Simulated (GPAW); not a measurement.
# tolane-4,4'-dithiol between two Al chains: transmission at several levels

Wanted: the zero-bias transmission of tolane-4,4'-dithiol between two Al chains on a ladder of levels, with run times.

Calculated with GPAW 26.7.0; GPAW LCAO, PAW setups; Landauer transmission from Green's functions with principal layers (ASE), zero bias.

## 1. Starting point

The cell holds 36 atoms: 12 Al, 2 S, 8 H and 14 C. Its edges and angles: a = 11.576 Å, b = 12.562 Å, c = 43.058 Å, α = 90.0°, β = 90.0°, γ = 90.0°. Regions: left lead, 6 atoms (6 Al); channel, 24 atoms (2 S, 8 H and 14 C); right lead, 6 atoms (6 Al). Vacuum lies along a and b. The structure is stacked along c, and the current runs across the ab planes.

## 2. Double-zeta polarised basis

Localised orbitals split the wire into layers that couple to their neighbours alone, which is what the Green's function method needs; double zeta with polarisation is the usual level for numbers.

Input file run.py:

```python
import json
import numpy as np
from ase import Atoms
from ase.transport.calculators import TransportCalculator
from gpaw import GPAW, FermiDirac
from gpaw.lcao.tools import get_lcao_hamiltonian
from scipy.linalg import eigh

# The junction with lead layers at both ends, along the third cell vector
device = Atoms(
    ['Al', 'Al', 'Al', 'Al', 'Al', 'Al', 'S', 'H', 'C', 'H', 'C', 'C', 'C', 'C', 'H', 'C', 'H', 'C', 'C', 'C', 'H', 'H', 'C', 'C', 'C', 'C', 'H', 'H', 'C', 'S', 'Al', 'Al', 'Al', 'Al', 'Al', 'Al'],
    positions=[
        [5.78797, 6.28084, 1.20000],
        [5.78797, 6.28084, 3.60000],
        [5.78797, 6.28084, 6.00000],
        [5.78797, 6.28084, 8.40000],
        [5.78797, 6.28084, 10.80000],
        [5.78797, 6.28084, 13.20000],
        [5.06839, 5.19075, 14.97029],
        [7.40071, 5.74668, 16.64382],
        [5.29968, 5.22916, 16.73359],
        [3.25000, 4.69274, 17.16928],
        [6.54899, 5.53026, 17.28375],
        [4.22679, 4.93729, 17.58044],
        [6.72089, 5.54994, 18.67146],
        [4.39784, 4.95699, 18.96800],
        [7.69788, 5.78559, 19.08723],
        [5.64504, 5.26456, 19.51436],
        [3.55363, 4.72937, 19.61469],
        [5.82123, 5.28440, 20.93320],
        [5.96974, 5.30094, 22.12526],
        [6.14687, 5.32036, 23.54398],
        [6.75513, 3.25000, 23.66302],
        [5.58798, 7.39715, 23.75049],
        [6.56252, 4.16804, 24.21334],
        [5.90741, 6.49280, 24.26330],
        [6.73630, 4.18820, 25.60055],
        [6.08115, 6.51212, 25.65078],
        [7.06353, 3.28348, 26.10788],
        [5.89797, 7.43670, 26.19243],
        [6.49111, 5.35812, 26.32479],
        [6.72547, 5.37075, 28.08803],
        [5.78797, 6.28084, 29.85802],
        [5.78797, 6.28084, 32.25802],
        [5.78797, 6.28084, 34.65802],
        [5.78797, 6.28084, 37.05802],
        [5.78797, 6.28084, 39.45802],
        [5.78797, 6.28084, 41.85802]],
    cell=[[11.57595, 0.0, 0.0], [0.0, 12.56167, 0.0], [0.0, 0.0, 43.05802]],
    pbc=True)

# One principal layer of the lead: the first 4 atoms of the device
lead = Atoms(
    ['Al', 'Al', 'Al', 'Al'],
    positions=[
        [5.78797, 6.28084, 1.20000],
        [5.78797, 6.28084, 3.60000],
        [5.78797, 6.28084, 6.00000],
        [5.78797, 6.28084, 8.40000]],
    cell=[[11.57595, 0.0, 0.0], [0.0, 12.56167, 0.0], [0.0, 0.0, 9.6]],
    pbc=True)

settings = dict(mode='lcao', basis='dzp', xc='PBE', h=0.2,
                occupations=FermiDirac(0.1), maxiter=250,
                mixer=dict(beta=0.1, nmaxold=8, weight=100.0),
                convergence=dict(density=0.0001))
energies = np.arange(-2, 2 + 1e-9, 0.05)
eta = 0.0001
n1, n2 = 1, 1
# k and -k transmit alike, so half of the mesh across the current serves
mesh = [(i, j) for i in range(n1) for j in range(n2) if (i, j) <= (-i % n1, -j % n2)]
weights = np.array([1 if (i, j) == (-i % n1, -j % n2) else 2 for i, j in mesh]) / (n1 * n2)


def ground_state(atoms, size, txt):
    atoms.calc = GPAW(kpts={'size': size, 'gamma': True}, symmetry={'tolerance': 1e-3}, txt=txt, **settings)
    atoms.get_potential_energy()
    return atoms.calc.get_fermi_level()


def blocks(atoms, fermi, points, nz, cells):
    """H - E_F S and S between cell 0 and the cells above it, at each point across the current."""
    kz = np.arange(nz) / nz
    calc = atoms.calc.fixed_density(kpts=[(*k, z) for k in points for z in kz], symmetry='off', txt=None)
    H, S = get_lcao_hamiltonian(calc)
    H = (H - fermi * S).reshape(len(H), len(points), nz, *S.shape[1:])
    S = S.reshape(H.shape[1:])
    phases = [np.exp(-2j * np.pi * kz * R) / nz for R in cells]
    return [(np.einsum('skzij,z->ksij', H, p), np.einsum('kzij,z->kij', S, p)) for p in phases]


def pair(a, b):
    return np.block([[a, b], [b.T.conj(), a]])


def count_channels(h, s, cells, nk=240):
    """Half the number of times that the lead's bands cross each energy, unfolded to its shortest repeat."""
    b = len(h) // cells
    bands = []
    for k in (np.arange(nk + 1) + 0.5) / nk:
        hk, sk = h[:b, :b].copy(), s[:b, :b].copy()
        for R in range(1, cells):
            phase, block = np.exp(2j * np.pi * k * R), slice(R * b, (R + 1) * b)
            hk += h[:b, block] * phase + (h[:b, block] * phase).T.conj()
            sk += s[:b, block] * phase + (s[:b, block] * phase).T.conj()
        w, u = eigh(sk)
        x = u[:, w > 1e-5] / w[w > 1e-5]**0.5  # drop near-dependent combinations
        bands.append(np.r_[eigh(x.T.conj() @ hk @ x, eigvals_only=True), [1e9] * (w <= 1e-5).sum()])
    below = np.array(bands)[:, :, None] < energies
    return (below[1:] != below[:-1]).sum((0, 1)) / 2


fermi_lead = ground_state(lead, (1, 1, 12), 'lead.txt')
fermi_device = ground_state(device, (1, 1, 2), 'device.txt')
T, channels, eigen, tail, misfit, shifts = [], [], [], 0.0, 0.0, []
for first in range(0, len(mesh), 85):
    points = [(i / n1, j / n2) for i, j in mesh[first:first + 85]]
    (H0k, S0k), (H1k, S1k), (H2k, _) = blocks(lead, fermi_lead, points, 5, range(3))
    [(Hk, Sk)] = blocks(device, fermi_device, points, 2, [0])
    tail = max(tail, abs(H2k).max())
    for H0, S0, H1, S1, H, S in zip(H0k, S0k, H1k, S1k, Hk, Sk):
        n = len(S0)
        # Shift the lead onto the potential of the device's first layer
        shift = ((H[:, 0, 0] - H0[:, 0, 0]) / S0[0, 0]).real.mean()
        shifts.append(shift)
        misfit = max(misfit, abs(H[:, :n, :n] - H0 - shift * S0).max())
        Tk, Ck, Ek = [], [], []
        for s in range(len(H)):
            t = s % len(H0)  # a lead without moments serves both spins
            h1, s1 = pair(H0[t] + shift * S0, H1[t] + shift * S1), pair(S0, S1)
            leads = dict(h1=h1, s1=s1, energies=energies, eta=eta, eta1=eta, eta2=eta)
            calc = TransportCalculator(h=H[s], s=S, eigenchannels=3, **leads)
            Tk.append(calc.get_transmission())
            Ek.append(np.sort(calc.eigenchannels_ne, axis=0)[::-1])
            Ck.append(count_channels(h1, s1, 8))
        T.append(Tk)
        channels.append(Ck)
        eigen.append(Ek)
T, channels = np.array(T), np.array(channels)
mean, open_channels = np.einsum('kse,k->se', T, weights), np.einsum('kse,k->se', channels, weights)

print(f'basis functions: device {len(S)}, principal layer {n}')
print(f'Fermi level: lead {fermi_lead:.4f} eV, device {fermi_device:.4f} eV; lead shifted by {np.mean(shifts):.4f} eV')
print(f'largest coupling past the next layer {tail:.2e} eV, largest misfit of the first layer {misfit:.3f} eV')
print('  E-E_F (eV)   ' + 'T (one spin)  channels')
for e, t, c in zip(energies, mean.T, open_channels.T):
    print(f'{e:10.3f}  ', *[f'{x:11.4e}' for x in t], *[f'{x:9.4f}' for x in c])

kT = 8.617333e-5 * 300
fine = np.linspace(energies[0], energies[-1], 4001)
both = np.exp(np.interp(fine, energies, np.log(np.maximum(mean.sum(0) * 2 / len(mean), 1e-30))))
fermi = lambda mu: 1 / (1 + np.exp(np.clip((fine - mu) / kT, -200, 200)))
slope = fermi(0) * (1 - fermi(0)) / kT
G = np.trapezoid(both * slope, fine) / 2
seebeck = -np.trapezoid(both * slope * fine, fine) / (2 * G * 300) * 1e6
print(f'conductance at 300 K: {G:.5g} G0 a cell; thermopower {seebeck:.4g} uV/K')
bias = [0.1, 0.2, 0.5, 1.0, 1.5, 2.0]
current = [38.74 * np.trapezoid(both * (fermi(V / 2) - fermi(-V / 2)), fine) for V in bias]
for V, I in zip(bias, current):
    print(f'current from the zero-bias T(E) at {V} V: {I:.5g} uA')
zero = abs(energies).argmin()
json.dump(dict(energies=energies.tolist(), T=mean.tolist(), channels=open_channels.tolist(), G=G, seebeck=seebeck,
               bias=bias, current=current, tail=tail, misfit=misfit, shift=np.mean(shifts), n_device=len(S), n_lead=n,
               fermi=[fermi_lead, fermi_device], energy=device.get_potential_energy(),
               moments=device.get_magnetic_moments().tolist(), mesh=mesh, weights=weights.tolist(),
               T_k=T[:, :, zero].tolist(), eigen=np.array(eigen[0]).tolist()), open('result.json', 'w'))
```

On the command line:

```
$ OMP_NUM_THREADS=1 OPENBLAS_NUM_THREADS=1 python run.py
```

The log of the run:

```text
basis functions: device 404, principal layer 52
Fermi level: lead -3.5943 eV, device -3.3213 eV; lead shifted by -0.0046 eV
largest coupling past the next layer 1.42e-15 eV, largest misfit of the first layer 0.040 eV
  E-E_F (eV)   T (one spin)  channels
    -2.000    1.4152e-04    1.0000
    -1.950    7.9780e-04    1.0000
    -1.900    1.3910e-02    1.0000
    -1.850    5.4014e-01    1.0000
    -1.800    9.4439e-03    1.0000
    -1.750    7.6740e-04    1.0000
    -1.700    1.6554e-04    1.0000
    -1.650    5.4331e-05    1.0000
    -1.600    2.2292e-05    1.0000
    -1.550    1.0392e-05    1.0000
    -1.500    5.1821e-06    1.0000
    -1.450    2.6225e-06    1.0000
    -1.400    1.2521e-06    1.0000
    -1.350    4.6668e-07    1.0000
    -1.300    9.9266e-12    0.0000
    -1.250    4.0069e-14    0.0000
[...]
1.650    3.4329e-03    3.0000
     1.700    5.5012e-03    3.0000
     1.750    9.5994e-03    3.0000
     1.800    1.8269e-02    3.0000
     1.850    3.6231e-02    3.0000
     1.900    6.3401e-02    3.0000
     1.950    7.3085e-02    3.0000
     2.000    4.9417e-02    3.0000
conductance at 300 K: 0.00015954 G0 a cell; thermopower -14.27 uV/K
current from the zero-bias T(E) at 0.1 V: 0.0012332 uA
current from the zero-bias T(E) at 0.2 V: 0.0024509 uA
current from the zero-bias T(E) at 0.5 V: 0.0060295 uA
current from the zero-bias T(E) at 1.0 V: 0.014176 uA
current from the zero-bias T(E) at 1.5 V: 0.026229 uA
current from the zero-bias T(E) at 2.0 V: 0.031791 uA
```

Elapsed: 4.6 min, on 1 thread of Intel Xeon Platinum 8259CL at 2.50GHz (Skylake/Cascade Lake), shared host; peak memory 2.1 GiB.

Numbers from this step:

| Item | Value |
| --- | --- |
| conductance | 1.60e-4 G₀ |
| thermopower | -14.27 μV/K |
| largest coupling past the next principal layer | 1.42e-15 eV |
| largest misfit of the first principal layer | 0.04004 eV |
| shift that aligns the lead | -0.004619 eV |
| basis functions of the junction | 404 |
| basis functions of a principal layer | 52 |
| transmission at the Fermi level (one spin) | 1.61e-4 |
| open channels of the lead at the Fermi level (one spin) | 2 |

One spin. The transmission, zone mean by energy, zero at the Fermi level:

```csv
energy (eV),"transmission, zone mean"
-2.00,1.4e-4
-1.90,0.0139
-1.85,0.540
-1.80,0.00944
-1.70,1.7e-4
-1.55,1.0e-5
-1.45,2.6e-6
-1.35,4.7e-7
-1.25,0
-1.15,0
-1.05,0
-0.90,0
-0.80,0
-0.70,0
-0.60,0
-0.50,0
-0.40,4.5e-6
-0.25,6.2e-5
-0.15,1.0e-4
-0.05,1.4e-4
0.00,1.6e-4
0.05,1.7e-4
0.15,2.0e-4
0.25,2.5e-4
0.40,4.1e-4
0.50,6.1e-4
0.60,7.3e-4
0.70,5.7e-4
0.80,3.6e-4
0.90,2.0e-4
1.05,2.6e-4
1.15,3.3e-4
1.25,4.4e-4
1.35,6.2e-4
1.45,9.4e-4
1.55,0.00164
1.70,0.00550
1.80,0.0183
1.90,0.0634
1.95,0.0731
2.00,0.0494
```

Crossings of the lead's bands, unfolded to its shortest repeat. Open channels, zone mean against energy, zero at the Fermi level:

energy (eV), open channels, zone mean and a bar:
```
   -2.000       1.00 ##########
   -1.800       1.00 ##########
   -1.600       1.00 ##########
   -1.400       1.00 ##########
   -1.200       0.00 
   -1.000       0.00 
   -0.800       0.00 
   -0.600       0.00 
   -0.400       2.00 ####################
   -0.200       2.00 ####################
    0.000       2.00 ####################
    0.200       2.00 ####################
    0.400       2.00 ####################
    0.600       2.00 ####################
    0.800       2.00 ####################
    1.000       3.00 ##############################
    1.200       3.00 ##############################
    1.400       3.00 ##############################
    1.600       3.00 ##############################
    1.800       3.00 ##############################
    2.000       3.00 ##############################
```

Not self-consistent under bias; the bias window is split evenly. Current through one cell, from the zero-bias transmission against bias:

```csv
bias (V),"current through one cell, from the zero-bias transmission (nA)"
0.100,1.23
0.200,2.45
0.500,6.03
1.000,14.2
1.500,26.2
2.000,31.8
```

Transmission of the three most open eigenchannels against energy, zero at the Fermi level:

```csv
energy (eV),channel 1,channel 2,channel 3
-2.000,1.4e-4,0,0
-1.800,0.00944,0,0
-1.600,2.2e-5,0,0
-1.400,1.3e-6,0,0
-1.200,0,0,0
-1.000,0,0,0
-0.800,0,0,0
-0.600,0,0,0
-0.400,3.1e-6,1.4e-6,0
-0.200,5.4e-5,2.6e-5,0
0.000,1.1e-4,4.9e-5,0
0.200,1.6e-4,6.0e-5,0
0.400,3.2e-4,9.3e-5,0
0.600,5.5e-4,1.8e-4,0
0.800,2.4e-4,1.2e-4,0
1.000,1.8e-4,5.6e-5,3.2e-10
1.200,3.0e-4,7.9e-5,3.2e-9
1.400,6.4e-4,1.1e-4,1.3e-8
1.600,0.00211,1.9e-4,3.5e-8
1.800,0.0179,3.3e-4,8.1e-8
2.000,0.0490,4.4e-4,2.0e-7
```

Couplings past the next layer reach 1.4e-15 eV, small enough to drop; the matrix elements of the cell's first layer differ from the bulk lead's by up to 0.040 eV. That layer keeps its own values in the calculation, and only beyond it is the lead taken as perfect. The Fermi levels of lead and junction count from different zeros of potential, one for each periodic cell; with both set to zero, the small remaining shift is what aligns them. By hand: G = 1.60e-4 × 77.48 μS = 0.0124 μS, a resistance of 80893 kΩ; at 0.1 V a linear junction would pass 0.00124 μA, and the integral over the bias window gives 0.00123 μA. Mott's formula, S = -(π²/3)(k_B²T/e) d ln T/dE, has the prefactor 7.33 μV/K·eV at 300 K; T = 1.45e-4 at -0.05 eV and 1.74e-4 at 0.05 eV give a slope of 1.86 per eV and S = -13.6 μV/K, beside -14.3 μV/K from the thermal integral, which interpolates the same grid.

## 3. GPAW, szp: basis = "szp(dzp)"

The second zeta is dropped, the polarisation orbitals stay.

Edit run.py of step 2 so:

```diff
@@ -62,3 +62,3 @@
 
-settings = dict(mode='lcao', basis='dzp', xc='PBE', h=0.2,
+settings = dict(mode='lcao', basis='szp(dzp)', xc='PBE', h=0.2,
                 occupations=FermiDirac(0.1), maxiter=250,
```

The log of the run:

```text
basis functions: device 284, principal layer 36
Fermi level: lead -4.1004 eV, device -4.0016 eV; lead shifted by -0.0063 eV
largest coupling past the next layer 1.60e-15 eV, largest misfit of the first layer 0.044 eV
  E-E_F (eV)   T (one spin)  channels
    -2.000    4.7066e-05    1.0000
    -1.950    2.1618e-05    1.0000
    -1.900    1.1435e-05    1.0000
    -1.850    6.6416e-06    1.0000
    -1.800    4.1115e-06    1.0000
    -1.750    2.6568e-06    1.0000
    -1.700    1.7623e-06    1.0000
    -1.650    1.1816e-06    1.0000
    -1.600    7.8661e-07    1.0000
    -1.550    5.0649e-07    1.0000
    -1.500    2.9992e-07    1.0000
    -1.450    1.4163e-07    1.0000
    -1.400    1.5500e-08    1.0000
    -1.350    1.9280e-14    0.0000
    -1.300    3.8019e-15    0.0000
    -1.250    1.3621e-15    0.0000
[...]
1.650    1.3455e-03    3.0000
     1.700    1.0253e-03    3.0000
     1.750    8.0928e-04    3.0000
     1.800    6.5636e-04    3.0000
     1.850    5.4540e-04    3.0000
     1.900    4.6264e-04    3.0000
     1.950    3.9934e-04    3.0000
     2.000    3.4986e-04    3.0000
conductance at 300 K: 0.00032358 G0 a cell; thermopower -28.65 uV/K
current from the zero-bias T(E) at 0.1 V: 0.0025169 uA
current from the zero-bias T(E) at 0.2 V: 0.0051013 uA
current from the zero-bias T(E) at 0.5 V: 0.01483 uA
current from the zero-bias T(E) at 1.0 V: 0.053782 uA
current from the zero-bias T(E) at 1.5 V: 0.073255 uA
current from the zero-bias T(E) at 2.0 V: 0.10882 uA
```

It took 3.6 min on 1 thread; peak memory 2.1 GiB.

This step gave:

| Item | Value |
| --- | --- |
| conductance | 3.24e-4 G₀ |
| thermopower | -28.65 μV/K |
| largest coupling past the next principal layer | 1.60e-15 eV |
| largest misfit of the first principal layer | 0.04382 eV |
| shift that aligns the lead | -0.006286 eV |
| basis functions of the junction | 284 |
| basis functions of a principal layer | 36 |
| transmission at the Fermi level (one spin) | 3.21e-4 |

One spin. Table of transmission, zone mean by energy, zero at the Fermi level:

```csv
energy (eV),"transmission, zone mean"
-2.00,4.7e-5
-1.85,6.6e-6
-1.70,1.8e-6
-1.60,7.9e-7
-1.45,1.4e-7
-1.30,0
-1.15,0
-1.05,0
-0.90,0
-0.75,0
-0.60,0
-0.50,0
-0.35,2.8e-5
-0.20,1.2e-4
-0.05,2.6e-4
0.00,3.2e-4
0.05,3.8e-4
0.20,7.2e-4
0.35,0.00200
0.50,0.00207
0.60,9.2e-4
0.75,4.2e-4
0.90,0.00171
1.05,0.00647
1.15,0.0229
1.25,0.0613
1.30,0.0533
1.45,0.00797
1.60,0.00196
1.70,0.00103
1.85,5.5e-4
2.00,3.5e-4
```

Crossings of the lead's bands, unfolded to its shortest repeat. Open channels, zone mean against energy, zero at the Fermi level:

```csv
energy (eV),"open channels, zone mean"
-2.00,1
-1.90,1
-1.80,1
-1.70,1
-1.55,1
-1.45,1
-1.35,0
-1.25,0
-1.15,0
-1.05,0
-0.90,0
-0.80,0
-0.70,0
-0.60,0
-0.50,0
-0.40,0
-0.25,2
-0.15,2
-0.05,2
0.00,2
0.05,2
0.15,2
0.25,2
0.40,2
0.50,2
0.60,2
0.70,2
0.80,3
0.90,3
1.05,3
1.15,3
1.25,3
1.35,3
1.45,3
1.55,3
1.70,3
1.80,3
1.90,3
2.00,3
```

Not self-consistent under bias; the bias window is split evenly. Current through one cell, from the zero-bias transmission against bias:

```csv
bias (V),"current through one cell, from the zero-bias transmission (nA)"
0.100,2.52
0.200,5.10
0.500,14.8
1.000,53.8
1.500,73.3
2.000,109
```

Table of transmission of the three most open eigenchannels by energy, zero at the Fermi level:

```csv
energy (eV),channel 1,channel 2,channel 3
-2.000,4.7e-5,0,0
-1.800,4.1e-6,0,0
-1.600,7.9e-7,0,0
-1.400,1.5e-8,0,0
-1.200,0,0,0
-1.000,0,0,0
-0.800,0,0,0
-0.600,0,0,0
-0.400,0,0,0
-0.200,8.2e-5,3.5e-5,0
0.000,2.4e-4,8.5e-5,0
0.200,5.7e-4,1.5e-4,0
0.400,0.00233,3.8e-4,0
0.600,6.5e-4,2.7e-4,0
0.800,7.5e-4,9.8e-5,1.0e-8
1.000,0.00367,2.1e-4,2.9e-8
1.200,0.0425,3.2e-4,6.1e-8
1.400,0.0150,3.0e-4,1.4e-7
1.600,0.00171,2.2e-4,2.9e-5
1.800,5.3e-4,1.3e-4,3.9e-7
2.000,2.6e-4,9.4e-5,4.4e-7
```

The conductance, 3.2e-4 G₀, lies 103 % above that of the dzp run.

## 4. Minimal basis

One function for each valence shell of the setup, as for a first survey of a large system.

Edit run.py of step 3 so:

```diff
@@ -62,3 +62,3 @@
 
-settings = dict(mode='lcao', basis='szp(dzp)', xc='PBE', h=0.2,
+settings = dict(mode='lcao', basis='sz(dzp)', xc='PBE', h=0.2,
                 occupations=FermiDirac(0.1), maxiter=250,
```

The log of the run:

```text
basis functions: device 120, principal layer 16
Fermi level: lead -4.3729 eV, device -4.2851 eV; lead shifted by 0.0047 eV
largest coupling past the next layer 8.35e-16 eV, largest misfit of the first layer 0.044 eV
  E-E_F (eV)   T (one spin)  channels
    -2.000    3.7760e-06    1.0000
    -1.950    1.9525e-06    1.0000
    -1.900    1.0409e-06    1.0000
[...]
1.950    2.9961e-04    3.0000
     2.000    2.5588e-04    3.0000
conductance at 300 K: 0.00038318 G0 a cell; thermopower -38.08 uV/K
current from the zero-bias T(E) at 0.1 V: 0.0030026 uA
current from the zero-bias T(E) at 0.2 V: 0.0062228 uA
current from the zero-bias T(E) at 0.5 V: 0.020348 uA
current from the zero-bias T(E) at 1.0 V: 0.043995 uA
current from the zero-bias T(E) at 1.5 V: 0.050982 uA
current from the zero-bias T(E) at 2.0 V: 0.077053 uA
```

The job ended after 3.1 min (1 thread; peak memory 1.9 GiB).

This step gave:

```
conductance                                    : 3.83e-4 G₀
thermopower                                    : -38.08 μV/K
largest coupling past the next principal layer : 8.35e-16 eV
largest misfit of the first principal layer    : 0.04429 eV
shift that aligns the lead                     : 0.004747 eV
basis functions of the junction                : 120
basis functions of a principal layer           : 16
transmission at the Fermi level (one spin)     : 3.73e-4
```

The conductance, 3.8e-4 G₀, lies 140 % above that of the dzp run.

(Part 1 of 3 ends here.)

[Logs are printed without paths, hosts, clocks, repeated set-up lines and the standing remarks that a program may print on its own settings, such as how far it seeks lower states.]

[Hosts, paths, dates, database ids (printed as entryN), source tags and the programs' standing remarks are cut or masked in the printed files.]
